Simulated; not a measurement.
# H2O molecule as a reference phase

A reference phase for chemical potentials: H2O molecule.

Calculated with an electronic-structure code; plane-wave PAW DFT, r2SCAN; relaxation of a reference phase for chemical potentials; PAW set soft_1.

### Step 1. Set-up

The cell holds 3 atoms: 1 O and 2 H. Its edges and angles: a = 11.000 Å, b = 11.500 Å, c = 12.000 Å, α = 90.0°, β = 90.0°, γ = 90.0°. Vacuum lies along a, b and c.

### Step 2. Reference phase

The atoms that the input leaves free are moved downhill until their forces fall under the threshold; the cell stays fixed.

File r2scan/input.yaml:

```yaml
crystal:
  lattice:
    - [11.0, 0.0, 0.0]
    - [0.0, 11.5, 0.0]
    - [0.0, 0.0, 12.0]
  atoms:
    - { symbol: O, position: [0.5, 0.5, 0.533128] }
    - { symbol: H, position: [0.5, 0.566369, 0.483436] }
    - { symbol: H, position: [0.5, 0.433631, 0.483436] }
basis:
  ecutwfc: 500
  xc_grid: 2
hamiltonian:
  xc: r2scan
  pseudopotentials: { kind: paw, paw: { folder: soft_1 } }
kpoints:
  mp_grid: { grid: [1, 1, 1] }
scf:
  occupations: { method: fixed }
  max_iter: 150
output:
  forces: true
relax:
  f_tol: 0.01
  max_steps: 60
checkpoint:
  write: "../r2scan.run"
  compress: false
  write_wavefunctions: false
  write_every: 100000
```

Launch:

```bash
$ dft run input.yaml --threads 4 --pin off --max-ram 6594MiB --backend cpu --events-out ev --progress --plain --runs-dir out
```

Numbers of over 12 decimals in the logs are rounded to 6 here.

Log:

```text
[... repeated set-up lines and file paths are left out, and long positions are rounded to six places ...]
Engine: dft, x86_64-unknown-linux-gnu
Pseudopotentials: kind: paw
Pseudopotential: O, paw, valence charge 6, recommended cutoff 500 eV (meta_gga), soft_1/O.paw
Pseudopotential: H, paw, valence charge 1, recommended cutoff 500 eV (meta_gga), soft_1/H.paw
Functional definition: r2SCAN
  parameter k0 = 0.174
  parameter k1 = 0.065
  parameter a1 = 4.9479
  exchange = r2scan_x(k0 = k0, k1 = k1, a1 = a1)
  correlation = r2scan_c
Crystal: 3 atoms, lattice volume = 1518.000 Å³
Basis set: ecut = 500 eV, 38547 PW (Γ), exchange–correlation on 162×180×180 points (8 copies of the dense FFT grid, shifted against one another)
Bands: 8, of which v1, the nominal top of the filled ones, is band 4 counted from 1 (3 counted from 0)
Symmetry: 4 space group operations
Space group: Pmm2 (ITA 25), of the structure as read, at distance tolerance 1.1e-4 Å
k-points: 1
Non-local potential: O, projectors of the file, l = 0: 2, l = 1: 2, l = 2: 1
Non-local potential: H, projectors of the file, l = 0: 2, l = 1: 1
PAW form: soft (Blöchl's): semilocal exchange-correlation on the pseudo side does not see the compensation charge
PAW frozen core: O, regenerated for the run's functional (the file was generated under x = pbe(κ = 0.804, μ = 0.219515), c = pbe(β = 0.066725))
PAW one-centre angular grid: O, 302 points (default); XC on 160 Gauss nodes
PAW one-centre angular grid: H, 302 points (default); XC on 160 Gauss nodes
Initial density: superposition of atomic densities (neutral atoms: chi_scale 0, normalization atom)
Initial wavefunctions: pseudopotential atomic-orbital guess
Functional: x = r2scan, c = r2scan; τ floored in thin density (d = 2e-4 eV/Å³)
SCF iter   1: F=—  HF=-602.113309 eV  |F-HF|=—  |Δ(HF+E_count)|=         —  Δρ=1.92e-2  dr2=5.91e0  dr2_τ=4.85e-1  ethr=3.10e-3  ⟨swp⟩=5.0  Hψ=65  notcnv=0  defer=2
preconditioner: auto → Resta (q_TF=auto, 1.138 Å⁻¹)  ε∞=1.0  [insulator: Δε(μ)=10.732 eV  Ē_g=14.718 eV  n_scr=30 (ndim 8)  ℏωp=2.3 eV  f_vac=0.920  ε∞_Penn≈1.0  vacuum switching on, ρ_ref=1.6e-2 e/Å³]
SCF iter   2: F=—  HF=-600.541115 eV  |F-HF|=—  |Δ(HF+E_count)|=    1.57e0  Δρ=1.16e-2  dr2=8.68e-1  dr2_τ=2.28e-1  ethr=3.10e-3  ⟨swp⟩=4.0  Hψ=31  notcnv=0  defer=2
SCF iter   3: F=—  HF=-600.364342 eV  |F-HF|=—  |Δ(HF+E_count)|=   1.77e-1  Δρ=3.89e-3  dr2=1.03e-1  dr2_τ=8.26e-3  ethr=3.10e-3  ⟨swp⟩=2.0  Hψ=24  notcnv=0  defer=1
SCF iter   4: F=—  HF=-600.370220 eV  |F-HF|=—  |Δ(HF+E_count)|=   5.88e-3  Δρ=2.11e-4  dr2=4.80e-4  dr2_τ=5.56e-5  ethr=1.29e-3  ⟨swp⟩=4.0  Hψ=19  notcnv=0  defer=1
SCF iter   5: F=—  HF=-600.370701 eV  |F-HF|=—  |Δ(HF+E_count)|=   4.81e-4  Δρ=6.13e-5  dr2=3.50e-5  dr2_τ=2.77e-6  ethr=5.99e-6  ⟨swp⟩=4.0  Hψ=26  notcnv=0  defer=2
SCF iter   6: F=-600.370754 eV  HF=-600.370754 eV  |F-HF|=2.06e-7  |Δ(HF+E_count)|=   5.32e-5  Δρ=9.35e-6  dr2=1.04e-6  dr2_τ=1.15e-7  ethr=3.12e-8  ⟨swp⟩=4.0  Hψ=35  notcnv=0
SCF 1 converged in 6 iterations: F = -600.370754 eV  dr2 = 1.04e-6
  greatest PAW one-centre occupation: 0.873 electrons in one spin orbital (limit 2), on the O atom at site 0 (counted from 0), in its partial waves of l = 0
relax step   1: F+E_penalty+E_count = -600.37075372 eV  Δ(F+E_penalty+E_count) = +0.000e0 eV  max|allowed force component| = 4.980e-1 eV/Å  Δτ_max = 0.0000 Å  (6 SCF iters, dr2 threshold 2.50e-6 eV, accepted)
[... the SCF cycles and remarks between the steps are left out from here to the last step ...]
relax step   2: F+E_penalty+E_count = -600.37396610 eV  Δ(F+E_penalty+E_count) = -3.212e-3 eV  max|allowed force component| = 1.586e-1 eV/Å  Δτ_max = 0.0052 Å  (3 SCF iters, dr2 threshold 1.55e-5 eV, accepted)
relax step   3: F+E_penalty+E_count = -600.37422978 eV  Δ(F+E_penalty+E_count) = -2.637e-4 eV  max|allowed force component| = 1.917e-2 eV/Å  Δτ_max = 0.0015 Å  (4 SCF iters, dr2 threshold 1.57e-6 eV, accepted)
SCF iter   1: F=—  HF=-600.374193 eV  |F-HF|=—  |Δ(HF+E_count)|=         —  Δρ=2.57e-5  dr2=3.22e-6  dr2_τ=1.41e-5  ethr=7.98e-6  ⟨swp⟩=3.0  Hψ=26  notcnv=0  defer=1
automatic band count: iteration 1 solves 7 bands in place of 8: the levels show a gap, and the empty bands left out lie too high to hold charge; the band table lists the bands solved (type scf.n_extra_bands for more)
SCF iter   2: F=—  HF=-600.374245 eV  |F-HF|=—  |Δ(HF+E_count)|=   5.19e-5  Δρ=1.21e-5  dr2=6.36e-7  dr2_τ=1.27e-7  ethr=4.03e-8  ⟨swp⟩=3.0  Hψ=24  notcnv=0  defer=1
SCF iter   3: F=—  HF=-600.374249 eV  |F-HF|=—  |Δ(HF+E_count)|=   3.86e-6  Δρ=4.41e-6  dr2=1.09e-7  dr2_τ=1.87e-8  ethr=7.94e-9  ⟨swp⟩=3.0  Hψ=14  notcnv=0  defer=1
SCF iter   4: F=-600.374249 eV  HF=-600.374249 eV  |F-HF|=7.59e-10  |Δ(HF+E_count)|=   1.27e-7  Δρ=1.19e-6  dr2=1.33e-8  dr2_τ=2.26e-9  ethr=1.25e-9  ⟨swp⟩=5.0  Hψ=24  notcnv=0
SCF 4 converged in 4 iterations: F = -600.374249 eV  dr2 = 1.33e-8
relax step   4: F+E_penalty+E_count = -600.37424889 eV  Δ(F+E_penalty+E_count) = -1.911e-5 eV  max|allowed force component| = 2.668e-3 eV/Å  Δτ_max = 0.0008 Å  (4 SCF iters, accepted)
iter 1 solved again at ethr=1.68e-10 eV; its pass at ethr=3.10e-3 eV (dr2=1.35e-8 eV) is discarded
SCF iter   1: F=—  HF=-600.374249 eV  |F-HF|=—  |Δ(HF+E_count)|=         —  Δρ=1.20e-6  dr2=1.34e-8  dr2_τ=2.27e-9  ethr=1.68e-10  ⟨swp⟩=1.0  Hψ=40  notcnv=0  defer=2
SCF iter   2: F=-600.374249 eV  HF=-600.374249 eV  |F-HF|=2.76e-10  |Δ(HF+E_count)|=   4.15e-9  Δρ=4.86e-7  dr2=2.15e-9  dr2_τ=4.93e-10  ethr=1.68e-10  ⟨swp⟩=4.0  Hψ=24  notcnv=0
SCF 5 converged in 2 iterations: F = -600.374249 eV  dr2 = 2.15e-9
SCF converged after 2 iterations
Free energy (F): -600.374249 eV
Harris-Foulkes:  -600.374249 eV  (|F-HF|=2.76e-10)
Internal energy: -600.374249 eV  (E = F + TS)
E sigma→0 (E₀):  -600.374249 eV
Fermi energy:    -7.536101 eV
--- Per-component energies (eV) ---
  E_band       = -114.633095
  E_kinetic    = 196.981644
  E_local      = -1145.847083  (includes V_loc(G=0)·N_el)
  E_nonlocal   = 53.509326
  E_hartree    = 473.160300
  E_xc         = -87.830830
  E_vxc        = -128.104099  (∫ρ·V_xc dr)
  E_paw        = -166.491229  (= ΣΔE_a)
  E_vpaw       = -47.210162  (= ΣTr[D̂ρ^β])
  E_aug_tail   = 0.000128  (compensation charges beyond the density's cutoff)
  E_vtau       = 9.717685  (kinetic-family band-sum trace: ∫τ·v_τ [+ j·A + Jᵃ·Aᵃ] dr)
  E_ewald      = 76.175438
  E_core_change = -0.031941  (= ΣΔE_core)
  E_smearing   = -0.000000  (= −TS)
  E_closure    = -0.000000  (closes the sum)
  Σ components = -600.374249   (vs F -600.374249, Δ=0.00e0)
--- Forces (eV/Å), atoms counted from 1 ---
  atom   1  O      0.00000000     0.00000000    -0.00302171
  atom   2  H      0.00000000     0.00149557     0.00143753
  atom   3  H      0.00000000    -0.00149557     0.00143753
  max |Σ_I F_I| component: 1.47e-4 eV/Å
--- Relaxed structure (4 steps of the walk, 4 accepted, 0 SCFs on fresh bases) ---
  F+E_penalty+E_count = -600.37424889 eV   max|allowed force component| = 2.668e-3 eV/Å
  atoms:
    - { symbol: O, position: [0.5, 0.5, 0.532746] }
    - { symbol: H, position: [0.5, 0.565908, 0.483627] }
    - { symbol: H, position: [0.5, 0.434092, 0.483627] }
```

Run time: 12 s. Hardware: 4 threads of Intel Xeon Platinum 8375C at 2.90GHz (Ice Lake), shared host; peak memory 1.3 GiB; 38 s of CPU time.

Relaxation path:

```csv
step,energy less that of the first step (eV),largest force component (eV/Å)
1,0.0000,0.4980
2,-0.0032,0.1586
3,-0.0035,0.0192
4,-0.0035,0.0027
```

The run keeps the 4 symmetry operations that it works with, so distortions that break them were not tested.

The relaxed structure:

```
O H
1.0
    11.00000    0.00000    0.00000
     0.00000   11.50000    0.00000
     0.00000    0.00000   12.00000
O H
1 2
Direct
  0.50000 0.50000 0.53275
  0.50000 0.56591 0.48363
  0.50000 0.43409 0.48363
```

Numbers from this step:

```yaml
energy_per_atom_on_the_program_s_zero: -200.1247 eV
```

The relaxation ends 1.2 meV an atom lower, with a largest force component of 0.0027 eV/Å.

### Step 3. Outcome

| Property | Result |
| --- | --- |
| formation energy from O (O2 molecule) and H (H2 molecule) | -0.831 eV/atom |

**Reading.** First to last step the energy falls by 0.003 eV; the largest move, 0.006 Å, is that of H2 and 1 other atom alike. The energy per atom is on the program's own zero and has a meaning only in differences between runs alike.

[Logs are printed without paths, hosts, clocks, repeated set-up lines and the standing remarks that a program may print on its own settings, such as how far it seeks lower states.]

[Elemental Th, Pa, Ac and Ra were run at their measured lattice, without relaxation.]

[Hosts, paths, dates, database ids (printed as entryN), source tags and the programs' standing remarks are cut or masked in the printed files.]
